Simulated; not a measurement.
## Pd(100) / 3 layers Au(100) / Pd(100): conductance against the energy step

A convergence study of Pd(100) / 3 layers Au(100) / Pd(100) over the energy step.

Method: plane-wave DFT, PBE, PAW files; ballistic transport by layer matching (Landauer), zero bias.

Report form: the programs' logs are mostly left out.

### 1. Starting point

The cell holds 12 atoms: 9 Pd and 3 Au. Cell: a = 2.751 Å, b = 2.751 Å, c = 24.229 Å, α = 90.0°, β = 90.0°, γ = 90.0°. It derives from Pd and Au. Regions: lead, 9 atoms (9 Pd); films, 3 atoms (3 Au). The structure is stacked along c, and the current runs across the ab planes.

Coordinates:

```cif
data_structure
_symmetry_space_group_name_H-M 'P 1'
_symmetry_Int_Tables_number 1
_cell_length_a 2.7505
_cell_length_b 2.7505
_cell_length_c 24.2286
_cell_angle_alpha 90.000
_cell_angle_beta 90.000
_cell_angle_gamma 90.000
_cell_volume 183.30
loop_
_atom_site_label
_atom_site_type_symbol
_atom_site_fract_x
_atom_site_fract_y
_atom_site_fract_z
_atom_site_occupancy
Pd1 Pd 0.00000 0.00000 0.04014 1
Pd2 Pd 0.50000 0.50000 0.12041 1
Pd3 Pd 0.00000 0.00000 0.20068 1
Pd4 Pd 0.50000 0.50000 0.28096 1
Au5 Au 0.00000 0.00000 0.36735 1
Au6 Au 0.50000 0.50000 0.45986 1
Au7 Au 0.00000 0.00000 0.55238 1
Pd8 Pd 0.50000 0.50000 0.63877 1
Pd9 Pd 0.00000 0.00000 0.71904 1
Pd10 Pd 0.50000 0.50000 0.79932 1
Pd11 Pd 0.00000 0.00000 0.87959 1
Pd12 Pd 0.50000 0.50000 0.95986 1
```

### 2. Rung 1

This rung of a ladder sets the energy step to 0.038 eV. Energies from -0.27 to 0.27 eV in steps of 0.038 eV cover the slope of the Fermi function at 300 K, so the program can form a conductance.

Contents of input.yaml:

```yaml
crystal:
  lattice:
    - [2.7505039575, 0.0, 0.0]
    - [0.0, 2.7505039575, 0.0]
    - [0.0, 0.0, 24.2285729304]
  atoms:
    - { symbol: Pd, position: [0.0, 0.0, 0.0401364952] }
    - { symbol: Pd, position: [0.5, 0.5, 0.1204094855] }
    - { symbol: Pd, position: [0.0, 0.0, 0.2006824758] }
    - { symbol: Pd, position: [0.5, 0.5, 0.2809554661] }
    - { symbol: Au, position: [0.0, 0.0, 0.3673491424] }
    - { symbol: Au, position: [0.5, 0.5, 0.4598635048] }
    - { symbol: Au, position: [0.0, 0.0, 0.5523778673] }
    - { symbol: Pd, position: [0.5, 0.5, 0.6387715436] }
    - { symbol: Pd, position: [0.0, 0.0, 0.7190445339] }
    - { symbol: Pd, position: [0.5, 0.5, 0.7993175242] }
    - { symbol: Pd, position: [0.0, 0.0, 0.8795905145] }
    - { symbol: Pd, position: [0.5, 0.5, 0.9598635048] }
kpoints:
  mp_grid: { grid: [11, 11, 1] }
hamiltonian:
  xc: pbe
scf:
  occupations: { method: fermi_dirac, width: 0.1 }
output:
  transmission:
    leads: [[0, 1]]
    kmesh: [18, 18]
    e_range: [-0.27, 0.27]
    de: 0.038
```

The run is started by

```console
dft run input.yaml --threads 4 --pin off --max-ram 8192MiB --backend cpu --events-out ev --progress --plain --runs-dir out
```

Wall time 47 s (4 threads of Intel Xeon Platinum 8259CL at 2.50GHz (Skylake/Cascade Lake), shared host); peak memory 0.97 GiB; 2.5 min of CPU time.

This step gave:

| Item | Value |
| --- | --- |
| free energy | -102203.8017 eV |
| energy at zero smearing | -102203.5085 eV |
| Fermi energy | 20.09 eV |
| cell area | 7.565 Å² |
| step of the lead's potential | 1.3 meV |
| ballistic conductance of the lead | 1.58e15 S/m² |
| estimated errors of the lead's conductance | 0, 11.2, 11.1 % (band edges, k-mesh, distance from neutral) |
| lead conductance per cell | 1.547 G₀ |
| conductance of the junction | 5.63e14 S/m² |
| junction conductance per cell | 0.5494 G₀ |
| estimated errors of the junction's conductance | 0.3, 0, 10.4, 0.2, 0 % (energy step, band edges, k-mesh, leads' steps, distance from neutral) |
| area resistance that the stack adds (contact term taken off, spin by spin) | 1.146 fΩ m² |

Per spin. The transmission, zone mean by energy, zero at the Fermi level:

```
energy (eV)  transmission, zone mean
     -0.270                    0.702
     -0.232                    0.670
     -0.194                    0.644
     -0.156                    0.612
     -0.118                    0.578
     -0.080                    0.543
     -0.042                    0.539
     -0.004                    0.552
      0.034                    0.549
      0.072                    0.548
      0.110                    0.545
      0.148                    0.545
      0.186                    0.544
      0.224                    0.543
      0.262                    0.543
```

Per spin. The open channels, zone mean, lead by energy, zero at the Fermi level:

```
energy (eV)  open channels, zone mean, lead
     -0.270                            2.43
     -0.232                            2.47
     -0.194                            2.53
     -0.156                            2.31
     -0.118                            2.19
     -0.080                            1.94
     -0.042                            1.69
     -0.004                            1.60
      0.034                            1.34
      0.072                            1.18
      0.110                            1.08
      0.148                           0.904
      0.186                           0.892
      0.224                           0.917
      0.262                           0.707
```

Transmission over k1 and k2. At -0.0040 eV from the Fermi level (the log's summary may quote the solved energy on the other side of it).

Values, 12 rows by 16 columns, each cell a mean:
```
0.08 0.03 0.02 0.03 0.02 0.00 0.00 0.30 0.33 0.26 0.00 0.00 0.02 0.03 0.02 0.03
0.01 0.03 0.22 0.66 0.64 0.64 0.65 0.96 1.00 0.92 0.65 0.64 0.64 0.66 0.15 0.04
0.02 0.03 0.32 0.96 0.98 0.99 0.99 0.99 0.99 0.99 0.99 0.99 0.97 0.96 0.21 0.03
0.00 0.00 0.32 0.97 1.00 1.00 1.00 0.99 1.00 1.00 1.00 1.00 1.00 0.97 0.21 0.00
0.00 0.07 0.55 0.99 0.99 1.00 0.99 0.94 0.89 0.94 1.00 1.00 0.99 0.99 0.48 0.04
0.00 0.22 1.00 1.00 0.99 1.00 0.97 0.81 0.73 0.82 0.97 0.99 0.99 1.00 1.00 0.11
0.00 0.15 0.77 0.99 0.99 1.00 0.99 0.90 0.83 0.91 0.99 0.99 0.99 0.99 0.74 0.07
0.00 0.00 0.32 0.98 1.00 1.00 1.00 0.99 0.98 0.99 1.00 1.00 1.00 0.97 0.21 0.00
0.02 0.02 0.32 0.96 0.98 1.00 1.00 0.99 0.99 0.99 1.00 1.00 0.98 0.96 0.21 0.02
0.02 0.04 0.33 0.97 0.96 0.97 0.98 1.00 1.00 0.99 0.98 0.97 0.96 0.98 0.22 0.04
0.04 0.03 0.01 0.02 0.01 0.00 0.00 0.59 0.67 0.52 0.00 0.00 0.01 0.02 0.01 0.03
0.13 0.08 0.01 0.03 0.02 0.00 0.00 0.00 0.00 0.00 0.00 0.01 0.02 0.02 0.01 0.09
```
Columns: k1 (b1) from -0.5 to 0.444; rows upwards: k2 (b2) from -0.5 to 0.444.

The lead's potential steps by 1.3 meV from period to period, small in itself. The program estimates the junction's conductance to 10 % from the k-mesh, 0 % from the leads' distance from neutral and 0.2 % from their steps.

By hand: 1/G − 1/G_lead = 1/0.5627 − 1/1.584 = 1.15 fΩ m² with G in 10¹⁵ S/m².

### 3. Rung 2

This rung of a ladder sets the energy step to 0.026 eV.

Changes to input.yaml since step 2:

```diff
@@ -29,2 +29,2 @@
     e_range: [-0.27, 0.27]
-    de: 0.038
+    de: 0.026
```

Elapsed: 43 s, on 4 threads; peak memory 0.97 GiB.

This step gave:

| Quantity | Value |
| --- | --- |
| estimated errors of the junction's conductance | 0, 0, 10.4, 0.2, 0 % (energy step, band edges, k-mesh, leads' steps, distance from neutral) |

Per spin. The transmission, zone mean by energy, zero at the Fermi level:

```
energy (eV)  transmission, zone mean
     -0.270                    0.702
     -0.244                    0.704
     -0.218                    0.661
     -0.192                    0.640
     -0.166                    0.617
     -0.140                    0.606
     -0.114                    0.574
     -0.088                    0.545
     -0.062                    0.538
     -0.036                    0.552
     -0.010                    0.553
      0.016                    0.550
      0.042                    0.549
      0.068                    0.548
      0.094                    0.546
      0.120                    0.545
      0.146                    0.545
      0.172                    0.544
      0.198                    0.544
      0.224                    0.543
      0.250                    0.543
```

The conductance of the junction is 5.6e14 S/m², 0.0071 % under the 5.6e14 S/m² of the last finished run, within the error estimates, leads' steps apart, of 10 and 10 %.

### 4. Rung 3

This rung of a ladder sets the energy step to 0.013 eV.

Changes to input.yaml since step 3:

```diff
@@ -29,2 +29,2 @@
     e_range: [-0.27, 0.27]
-    de: 0.026
+    de: 0.013
```

Wall time 61 s (4 threads); peak memory 0.97 GiB; 3.7 min of CPU time.

The conductance of the junction is 5.6e14 S/m², 0 % under the 5.6e14 S/m² of the last finished run, within the error estimates, leads' steps apart, of 10 and 10 %.

### 5. Rung 4

This rung of a ladder sets the energy step to 0.0065 eV.

Changes to input.yaml since step 4:

```diff
@@ -29,2 +29,2 @@
     e_range: [-0.27, 0.27]
-    de: 0.013
+    de: 0.0065
```

Elapsed: 93 s, on 4 threads; peak memory 0.97 GiB.

The conductance of the junction is 5.6e14 S/m², 0 % under the 5.6e14 S/m² of the last finished run, within the error estimates, leads' steps apart, of 10 and 10 %.

### 6. Cost and result by level

Times are for 4 threads of Intel Xeon Platinum 8259CL at 2.50GHz (Skylake/Cascade Lake), shared host. The series side by side:

```
no.  rung (eV)  conductance of the junction (S/m²)  area resistance that the stack adds (contact term taken off, spin by spin) (fΩ m²)  time  memory (GiB)
  1     0.0065                             5.63e14                                                                               1.146  93 s          0.97
  2      0.013                             5.63e14                                                                               1.146  61 s          0.97
  3      0.026                             5.63e14                                                                               1.146  43 s          0.97
  4      0.038                             5.63e14                                                                               1.146  47 s          0.97
```

The runs together. Transmission, zone mean against energy, zero at the Fermi level:

```
energy (eV)  0.0065  0.013  0.026  0.038
   -0.25050   0.690  0.698  0.704  0.686
   -0.24400   0.704  0.704  0.704  0.680
   -0.22450   0.664  0.665  0.672  0.665
   -0.19850   0.649  0.647  0.645  0.647
   -0.17250   0.623  0.622  0.623  0.626
   -0.15300   0.612  0.612  0.612  0.609
   -0.12700   0.584  0.584  0.590  0.586
   -0.10100   0.567  0.567  0.560  0.562
   -0.07500   0.541  0.541  0.541  0.542
   -0.04900   0.535  0.535  0.545  0.539
   -0.02950   0.556  0.553  0.552  0.543
   -0.02300   0.554  0.554  0.552  0.545
   -0.00350   0.552  0.552  0.552  0.552
    0.00300   0.551  0.551  0.552  0.552
    0.02250   0.550  0.550  0.550  0.550
    0.04850   0.549  0.549  0.549  0.549
    0.07450   0.548  0.548  0.548  0.548
    0.10050   0.546  0.546  0.546  0.546
    0.12650   0.545  0.545  0.545  0.545
    0.15250   0.545  0.545  0.545  0.545
    0.17200   0.544  0.544  0.544  0.544
    0.19800   0.544  0.544  0.544  0.544
    0.22400   0.543  0.543  0.543  0.543
    0.25000   0.543  0.543  0.543  0.543
```

### 7. Outcome

| Quantity | Value |
| --- | --- |
| conductance, energy step 0.038 | 0.5627×10¹⁵ S/m² |
| conductance, energy step 0.026 | 0.5626×10¹⁵ S/m² |
| conductance, energy step 0.013 | 0.5626×10¹⁵ S/m² |
| conductance, energy step 0.0065 | 0.5626×10¹⁵ S/m² |

**Reading.** Over the ladder the conductance spans 0.0071 %. Distance from the last rung (0.0065, 93 s): 0.038: 0.0071 % in 47 s; 0.026: 0 % in 43 s; 0.013: 0 % in 61 s. From 0.038 on, every rung lies within 2 % of the last, at 50 % of its time. The area resistance, a difference of two terms and so more sensitive, spans 1.15 to 1.15 fΩ m² over the rungs at advised settings. The last rung is a reference, not a proven limit, and errors from the settings that all rungs share don't show in this ladder. Spin-orbit coupling is left out, which matters for Au. The program's error estimate for the conductance, leads' steps apart, is near 10 %. Au(100) is compressed by 4.6 % in plane to fit Pd(100), at its own atomic volume.

[Logs are printed without paths, hosts, clocks, repeated set-up lines and the standing remarks that a program may print on its own settings, such as how far it seeks lower states.]

[Hosts, paths, dates, database ids (printed as entryN), source tags and the programs' standing remarks are cut or masked in the printed files.]
